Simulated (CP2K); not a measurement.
# Inner-shell spectrum of fluoroacetylene

Where do the core excitations of fluoroacetylene lie (C K and F K edges), and which settings decide that?

Calculated with CP2K 2026.2; linear-response TDDFT with core-valence separation, all-electron GAPW.

### 1. The structure

Bond lengths: C1–C2 1.200 Å, C2–F3 1.342 Å, C1–H4 1.064 Å. Angles: C1–C2–F3 180.0°, C2–C1–H4 180.0°.

### 2. Relaxing the start structure

The start structure is a rough guess, built from the bonding pattern.

Input file run.inp:

```
&GLOBAL
  PROJECT mol
  RUN_TYPE GEO_OPT
  PRINT_LEVEL LOW
  PREFERRED_DIAG_LIBRARY SCALAPACK
&END GLOBAL
&MOTION
  &GEO_OPT
    OPTIMIZER BFGS
    MAX_ITER 60
    MAX_FORCE 6.0E-4
    MAX_DR 6.0E-3
    RMS_DR 3.0E-3
  &END GEO_OPT
&END MOTION
&FORCE_EVAL
  &DFT
    BASIS_SET_FILE_NAME BASIS_MOLOPT_UZH
    POTENTIAL_FILE_NAME POTENTIAL_UZH
    CHARGE 0
    &MGRID
      CUTOFF 320
      REL_CUTOFF 40
    &END MGRID
    &SCF
      EPS_SCF 1.0E-6
      MAX_SCF 60
    &END SCF
    &XC
      &XC_FUNCTIONAL PBE
      &END XC_FUNCTIONAL
    &END XC
  &END DFT
  &SUBSYS
    &CELL
      ABC 11 11 11
      PERIODIC XYZ
    &END CELL
    &TOPOLOGY
      &CENTER_COORDINATES
      &END CENTER_COORDINATES
    &END TOPOLOGY
    &COORD
      C    -0.639500    0.023500    0.196500
      C     0.506700   -0.018700   -0.155700
      F     1.789200   -0.065900   -0.549700
      H    -1.656400    0.061000    0.508900
    &END COORD
    &KIND C
      BASIS_SET TZV2P-MOLOPT-PBE-GTH-q4
      POTENTIAL GTH-PBE-q4
    &END KIND
    &KIND F
      BASIS_SET TZV2P-MOLOPT-PBE-GTH-q7
      POTENTIAL GTH-PBE-q7
    &END KIND
    &KIND H
      BASIS_SET TZV2P-MOLOPT-PBE-GTH-q1
      POTENTIAL GTH-PBE-q1
    &END KIND
  &END SUBSYS
&END FORCE_EVAL
```

Command:

```console
> OMP_NUM_THREADS=2 cp2k.psmp -i run.inp -o run.out
```

Numbers of over 12 decimals in the logs are rounded to 6 here.

Output:

```text
 [... set-up and first SCF ...]
    15 DIIS/Diag.  0.51E-06    0.7     0.00000037       -36.0937669478 -9.81E-13
  *** SCF run converged in    15 steps ***
  Electronic density on regular grids:        -16.0000000469       -0.0000000469
  Core density on regular grids:               15.9999999992       -0.0000000008
  Total charge density on r-space grids:       -0.0000000478
  Total charge density g-space grids:          -0.0000000478
  Overlap energy of the core charge distribution:               1.60493e-05
[...]
Total charge density on r-space grids:       -0.0000030943
  Total charge density g-space grids:          -0.0000030943
  Overlap energy of the core charge distribution:               1.43628e-05
  Self energy of the core charge distribution:                -92.423016
  Core Hamiltonian energy:                                     26.766106
  Hartree energy:                                              37.935332
  Exchange-correlation energy:                                 -8.374620
  Total energy:                                               -36.096183
 ENERGY| Total FORCE_EVAL ( QS ) energy [hartree]            -36.096183
```

The job ended after 69 s (2 threads of Arm Neoverse V1, shared host; peak memory 0.72 GiB).

The optimisation converged. Bond lengths (Å): C1–C2 1.205, C2–F3 1.292, C–H 1.068.

### 3. C K edge, PBEh(45%), aug-cc-pVTZ

One atom of each bonding pattern is excited: C1 (bonded to C and H) and C2 (bonded to C and F).

Input file run.inp:

```
&GLOBAL
  PROJECT mol
  RUN_TYPE ENERGY
  PRINT_LEVEL LOW
  PREFERRED_DIAG_LIBRARY SCALAPACK
&END GLOBAL
&FORCE_EVAL
  &DFT
    BASIS_SET_FILE_NAME EMSL_BASIS_SETS
    POTENTIAL_FILE_NAME POTENTIAL
    AUTO_BASIS RI_XAS MEDIUM
    CHARGE 0
    &MGRID
      CUTOFF 300
      REL_CUTOFF 50
      NGRIDS 5
    &END MGRID
    &QS
      METHOD GAPW
    &END QS
    &POISSON
      PERIODIC NONE
      PSOLVER WAVELET
    &END POISSON
    &SCF
      SCF_GUESS ATOMIC
      EPS_SCF 1.0E-07
      MAX_SCF 60
    &END SCF
    &XC
      &XC_FUNCTIONAL
        &HYB_GGA_XC_PBEH
          _BETA 0.45
        &END HYB_GGA_XC_PBEH
      &END XC_FUNCTIONAL
      &HF
        FRACTION 0.45
        &MEMORY
          MAX_MEMORY 3600
        &END MEMORY
      &END HF
    &END XC
    &XAS_TDP
      &DONOR_STATES
        DEFINE_EXCITED BY_INDEX
        ATOM_LIST 1 2
        STATE_TYPES 1s 1s
        N_SEARCH 3
        LOCALIZE
      &END DONOR_STATES
      TAMM_DANCOFF T
      N_EXCITED 30
      GRID C 150 200
      &KERNEL
        RI_REGION 3
        &XC_FUNCTIONAL
          &HYB_GGA_XC_PBEH
            _BETA 0.45
          &END HYB_GGA_XC_PBEH
        &END XC_FUNCTIONAL
        &EXACT_EXCHANGE
          FRACTION 0.45
        &END EXACT_EXCHANGE
      &END KERNEL
    &END XAS_TDP
    &LOCALIZE
    &END LOCALIZE
  &END DFT
  &SUBSYS
    &CELL
      ABC 12 12 12
      PERIODIC NONE
    &END CELL
    &TOPOLOGY
      &CENTER_COORDINATES
      &END CENTER_COORDINATES
    &END TOPOLOGY
    &COORD
      C    -0.632190    0.015876    0.184293
      C     0.523884   -0.013926   -0.155539
      F     1.761529   -0.053725   -0.524964
      H    -1.653223    0.051775    0.496211
    &END COORD
    &KIND C
      BASIS_SET aug-cc-pVTZ
      POTENTIAL ALL
    &END KIND
    &KIND F
      BASIS_SET aug-cc-pVTZ
      POTENTIAL ALL
    &END KIND
    &KIND H
      BASIS_SET aug-cc-pVTZ
      POTENTIAL ALL
    &END KIND
  &END SUBSYS
&END FORCE_EVAL
```

Output:

```text
[banner, memory and clock lines left out]
 [... set-up lines ...]
 [... banner ...]
 TOTAL NUMBERS AND MAXIMUM NUMBERS
  Total number of            - Atomic kinds:                                   3
                             - Atoms:                                          4
                             - Shell sets:                                    48
                             - Shells:                                        51
                             - Primitive Cartesian functions:                 77
                             - Cartesian basis functions:                    190
                             - Spherical basis functions:                    161
  Maximum angular momentum of the orbital basis functions:                     3
 SCF PARAMETERS         Density guess:                                    ATOMIC
                        max_scf:                                              60
                        max_scf_history:                                       0
                        max_diis:                                              4
                        eps_scf:                                        1.00E-07
                        eps_scf_history:                                0.00E+00
                        eps_diis:                                       1.00E-01
                        eps_eigval:                                     1.00E-05
                        level_shift [a.u.]:                             0.000000
                        Mixing method:                           DIRECT_P_MIXING
                        No outer SCF
 Extrapolation method: initial_guess
 Number of electrons:                                                         22
 Number of occupied orbitals:                                                 11
 Number of molecular orbitals:                                                11
 Number of orbital functions:                                                161
 Number of independent orbital functions:                                    161
 SCF WAVEFUNCTION OPTIMIZATION
  Step     Update method      Time    Convergence         Total energy    Change
     1 P_Mix/Diag. 0.40E+00   10.4     0.44263872      -176.9266439895 -1.77E+02
     2 P_Mix/Diag. 0.40E+00    2.1     0.31939846      -176.6547755199  2.72E-01
     3 P_Mix/Diag. 0.40E+00    2.1     0.22101213      -176.5347046953  1.20E-01
     4 P_Mix/Diag. 0.40E+00    2.1     0.14912072      -176.4793420833  5.54E-02
     5 P_Mix/Diag. 0.40E+00    2.1     0.09888298      -176.4524413000  2.69E-02
     6 DIIS/Diag.  0.56E-02    2.1     0.07593018      -176.4386710920  1.38E-02
     7 DIIS/Diag.  0.12E-02    2.1     0.00039131      -176.4215864248  1.71E-02
     8 DIIS/Diag.  0.55E-03    2.1     0.00038950      -176.4215880145 -1.59E-06
     9 DIIS/Diag.  0.53E-03    2.1     0.00031787      -176.4215880193 -4.87E-09
    10 DIIS/Diag.  0.11E-03    2.1     0.00005478      -176.4215881565 -1.37E-07
    11 DIIS/Diag.  0.47E-04    2.1     0.00000975      -176.4215881632 -6.73E-09
    12 DIIS/Diag.  0.19E-04    2.1     0.00000388      -176.4215881636 -4.19E-10
    13 DIIS/Diag.  0.34E-05    2.1     0.00000052      -176.4215881637 -6.45E-11
    14 DIIS/Diag.  0.85E-06    2.1     0.00000032      -176.4215881637 -7.42E-12
    15 DIIS/Diag.  0.10E-05    2.1     0.00000016      -176.4215881637  5.68E-14
    16 DIIS/Diag.  0.18E-06    2.1     0.00000006      -176.4215881637 -3.98E-13
  *** SCF run converged in    16 steps ***
  Electronic density on regular grids:        -16.3571803161        5.6428196839
  Core density on regular grids:               22.0000000000        0.0000000000
  Hard and soft densities (Lebedev):         -105.1095960727      -99.4667762190
  Total Rho_soft + Rho1_hard - Rho1_soft      -22.0000001698
  Total charge density (r-space):              -0.0000001698
  Total Rho_soft + Rho0_soft (g-space):        -0.0000002021
  Overlap energy of the core charge distribution:               6.30544e-05
  Self energy of the core charge distribution:               -164.199357
  Core Hamiltonian energy:                                    -19.085960
  Hartree energy:                                              48.446981
  Exchange-correlation energy:                                 -4.985688
  Hartree-Fock Exchange energy:                                -9.304035
  GAPW| Exc from hard and soft atomic rho1:                    -7.102967
  GAPW| local Eh = 1 center integrals:                        -20.190625
  Total energy:                                              -176.421588
  !===========================================================================!
  !                              XAS TDP                                      !
  !    Starting TDDFPT driven X-rays absorption spectroscopy calculations     !
  !===========================================================================!
  # Create and initialize the XAS_TDP environment
 LOCALIZE| The spread relative to a set of orbitals is computed
 LOCALIZE| Orbitals to be localized: Those with index between          1 and        3
 LOCALIZE| Spread defined by the Berry phase operator
 LOCALIZE| Optimal unitary transformation generated by Jacobi algorithm
  XAS_TDP| Reference calculation: Restricted Closed-Shell Kohn-Sham
  XAS_TDP| Tamm-Dancoff Approximation (TDA): On
  XAS_TDP| Transition Dipole Representation: VELOCITY
  XAS_TDP| EPS_PGF_XAS: 1.0E-05 (= EPS_PGF_ORB)
  XAS_TDP| EPS_FILTER: 1.0E-10
  XAS_TDP| Radial Grid(s) Info: Kind,  na,  nr
                                   C, 150, 200
  XAS_TDP| RI Region's Radius:  3.00 Ang
  XAS_TDP| XC Kernel Functional(s) used for the kernel:
 [... set-up lines ...]
  XAS_TDP| Exact Exchange Kernel: Yes
  EXACT_EXCHANGE| Scale: 0.450
  EXACT_EXCHANGE| Potential : Coulomb
  EXACT_EXCHANGE| EPS_SCREENING: 1.0E-08
  XAS_TDP| Overlap matrix occupation:  1.00
  # Localizing core orbitals for better identification
    Spread Functional     sum_in -w_i ln(|z_in|^2)    sum_in w_i(1-|z_in|^2)
                          sum_in w_i(1-|z_in|^2)/n
    Initial Spread (Berry) :                 0.2419381648        0.2416597474
                                             0.0805532491
    Localization by iterative Jacobi rotation
    Localization  for spin   1 converged in      1 iterations
    Spread Functional     sum_in -w_i ln(|z_in|^2)    sum_in w_i(1-|z_in|^2)
                          sum_in w_i(1-|z_in|^2)/n
    Total Spread (Berry) :                   0.2391268973        0.2388557109
                                             0.0796185703
  # Diagonalize localized MOs wrt the KS matrix in the subspace of each excited
    atom for better donor state identification.
  # Assign the relevant subset of the    3  lowest energy MOs to excited atoms
                    Associated    Associated        Distance to   MO spread (Ang^2)
  Spin  MO index    atom index     atom kind    MO center (Ang)   -w_i ln(|z_ij|^2)
     1         2             2             C          2.551E-04           2.762E-02
     1         3             1             C          5.375E-05           2.763E-02
  # Integrating the xc kernel on the atomic grids ...
      Excited atom, natoms in RI_REGION:
                 1                    4
                 2                    4
  # Computing the RI 3-center Coulomb integrals ...
  # Computing the RI 3-center Exchange integrals for batch    1(/   1) of 2 atoms of kind: C
  # Start of calculations for donor state of type 1s for atom   1 of kind C
    The following localized MO(s) have been associated with the donor state(s)
    based on the overlap with the components of a minimal STO basis:
                                             Spin   MO index     overlap(sum)
                                                1          3          1.01121
    The next best overlap for spin 1 is 0.00000 for MO with index    1
    Mulliken population analysis retricted to the associated MO(s) yields:
                                                  Spin  MO index     charge
                                                     1         3      1.013
    Calculations done:
    First singlet XAS excitation energy (eV):                282.374552
  # Start of calculations for donor state of type 1s for atom   2 of kind C
    The following localized MO(s) have been associated with the donor state(s)
    based on the overlap with the components of a minimal STO basis:
                                             Spin   MO index     overlap(sum)
                                                1          2          1.01270
    The next best overlap for spin 1 is 0.00000 for MO with index    1
    Mulliken population analysis retricted to the associated MO(s) yields:
                                                  Spin  MO index     charge
                                                     1         2      1.014
    Calculations done:
    First singlet XAS excitation energy (eV):                284.282080
  !===========================================================================!
  !     End of TDDFPT driven X-rays absorption spectroscopy calculations      !
  !===========================================================================!
 ENERGY| Total FORCE_EVAL ( QS ) energy [hartree]           -176.421588
```

Run time: 53 s. Hardware: 2 threads; peak memory 1.7 GiB.

161 basis functions. The leading line of an atom is its first one with 35 % of the strongest within 2.5 eV of its lowest line over the strength cut. The first lines with a strength over 0.0015, states within 0.01 eV together:

| atom | energy (eV) | states | strength, one atom |
| --- | --- | --- | --- |
| C1 (bonded to C and H) | 282.38 | 2 | 0.0951 |
|  | 284.55 | 1 | 0.0175 |
|  | 285.65 | 2 | 0.0149 |
|  | 286.54 | 1 | 0.0019 |
|  | 287.06 | 2 | 0.0055 |
|  | 287.34 | 1 | 0.0108 |
|  | 288.15 | 1 | 0.0020 |
| C2 (bonded to C and F) | 284.28 | 2 | 0.1302 |
|  | 284.73 | 1 | 0.0193 |
|  | 287.49 | 1 | 0.0030 |
|  | 288.61 | 1 | 0.0025 |
|  | 289.38 | 2 | 0.0045 |
|  | 289.97 | 1 | 0.0041 |
|  | 290.84 | 1 | 0.0025 |

On this uncorrected scale the thresholds (GW2X ionisation energy less its shift, from the run below) lie at C1 286.3 and C2 288.6 eV; lines above them are discretised continuum.

Broadened with Gaussians of full width 0.5 eV, alike atoms added (oscillator strength per eV; rows of zeros left out):

```csv
E (eV),sum,C1,C2
281.75,0.002,0.002,0.000
282.00,0.038,0.038,0.000
282.25,0.149,0.149,0.000
282.50,0.150,0.150,0.000
282.75,0.038,0.038,0.000
283.00,0.002,0.002,0.000
283.50,0.001,0.001,0.000
283.75,0.012,0.001,0.011
284.00,0.103,0.002,0.101
284.25,0.255,0.013,0.243
284.50,0.197,0.032,0.166
284.75,0.079,0.021,0.058
285.00,0.021,0.004,0.017
285.25,0.007,0.005,0.002
285.50,0.022,0.022,0.000
285.75,0.025,0.025,0.000
286.00,0.008,0.008,0.000
286.25,0.002,0.002,0.000
286.50,0.004,0.004,0.000
286.75,0.006,0.006,0.000
287.00,0.016,0.016,0.000
287.25,0.028,0.025,0.003
287.50,0.022,0.016,0.006
287.75,0.007,0.004,0.003
288.00,0.005,0.003,0.002
288.25,0.007,0.003,0.003
288.50,0.006,0.001,0.005
288.75,0.004,0.000,0.004
289.00,0.003,0.001,0.003
289.25,0.011,0.004,0.007
289.50,0.013,0.005,0.008
289.75,0.013,0.006,0.006
290.00,0.025,0.018,0.008
290.25,0.021,0.018,0.003
290.50,0.009,0.008,0.002
290.75,0.011,0.004,0.008
291.00,0.018,0.001,0.017
291.25,0.019,0.004,0.015
291.50,0.023,0.019,0.004
291.75,0.026,0.026,0.000
292.00,0.009,0.009,0.000
292.25,0.006,0.005,0.001
292.50,0.013,0.010,0.003
292.75,0.016,0.012,0.004
293.00,0.025,0.024,0.001
293.25,0.025,0.025,0.000
293.50,0.021,0.021,0.000
293.75,0.041,0.038,0.004
294.00,0.050,0.026,0.024
294.25,0.046,0.005,0.041
294.50,0.022,0.000,0.022
294.75,0.024,0.000,0.024
295.00,0.031,0.000,0.031
295.25,0.016,0.001,0.016
```

### 4. GW2X correction, C K edge

Changed: GW2X switched on. The orbitals of the earlier run with this functional and basis are copied in, so most of the SCF is skipped.

run.inp: that of step 3 with these lines changed.

```diff
@@ -25,3 +25,3 @@
     &SCF
-      SCF_GUESS ATOMIC
+      SCF_GUESS RESTART
       EPS_SCF 1.0E-07
@@ -64,2 +64,4 @@
       &END KERNEL
+      &GW2X
+      &END GW2X
     &END XAS_TDP
```

Output:

```text
 [... SCF ...]
 Total energy:                                              -176.421588
 [...]
  # Start of calculations for donor state of type 1s for atom   1 of kind C
    The following localized MO(s) have been associated with the donor state(s)
    based on the overlap with the components of a minimal STO basis:
                                             Spin   MO index     overlap(sum)
                                                1          3          1.01121
    The next best overlap for spin 1 is 0.00000 for MO with index    1
    Mulliken population analysis retricted to the associated MO(s) yields:
                                                  Spin  MO index     charge
                                                     1         3      1.013
    - GW2X correction for donor MO with spin  1 and MO index    3:
                             iteration                convergence (eV)
                                     1                       12.156795
                                     2                        2.176584
                                     3                        0.029294
                                     4                        0.000004
      Final GW2X shift for this donor MO (eV):   4.722079
    Calculations done:
    First singlet XAS excitation energy (eV):                287.096629
    Ionization potentials for XPS (GW2X):                    290.988732
  # Start of calculations for donor state of type 1s for atom   2 of kind C
    The following localized MO(s) have been associated with the donor state(s)
    based on the overlap with the components of a minimal STO basis:
                                             Spin   MO index     overlap(sum)
                                                1          2          1.01270
    The next best overlap for spin 1 is 0.00000 for MO with index    1
    Mulliken population analysis retricted to the associated MO(s) yields:
                                                  Spin  MO index     charge
                                                     1         2      1.014
    - GW2X correction for donor MO with spin  1 and MO index    2:
                             iteration                convergence (eV)
                                     1                       12.003596
                                     2                        2.248195
                                     3                        0.034764
                                     4                        0.000007
      Final GW2X shift for this donor MO (eV):   4.787783
    Calculations done:
    First singlet XAS excitation energy (eV):                289.069865
    Ionization potentials for XPS (GW2X):                    293.353831
  !===========================================================================!
  !     End of TDDFPT driven X-rays absorption spectroscopy calculations      !
  !===========================================================================!
 ENERGY| Total FORCE_EVAL ( QS ) energy [hartree]           -175.704533
```

Elapsed: 24 s, on 2 threads; peak memory 1.8 GiB; 40 s of CPU time.

The closing ENERGY line (-175.705 Ha) differs from the SCF total energy (-176.422 Ha); it is printed after the GW2X step and isn't used here.

Against PBEh(45%) in aug-cc-pVTZ, the leading lines move by +4.72 eV (C1, to 287.10) and +4.79 eV (C2, to 289.07).

| atom | GW2X shift (eV) | core ionisation energy (eV) | leading line (eV) | term value (eV) |
| --- | --- | --- | --- | --- |
| C1 | 4.72 | 290.99 | 287.10 | 3.89 |
| C2 | 4.79 | 293.35 | 289.07 | 4.28 |

[end of part 1 of 2]

[Banner, clock and machine lines of the logs are left out without a mark of their own.]

[Logs are printed without paths, hosts, clocks, repeated set-up lines and the standing remarks that a program may print on its own settings, such as how far it seeks lower states.]

[Hosts, paths, dates, database ids (printed as entryN), source tags and the programs' standing remarks are cut or masked in the printed files.]
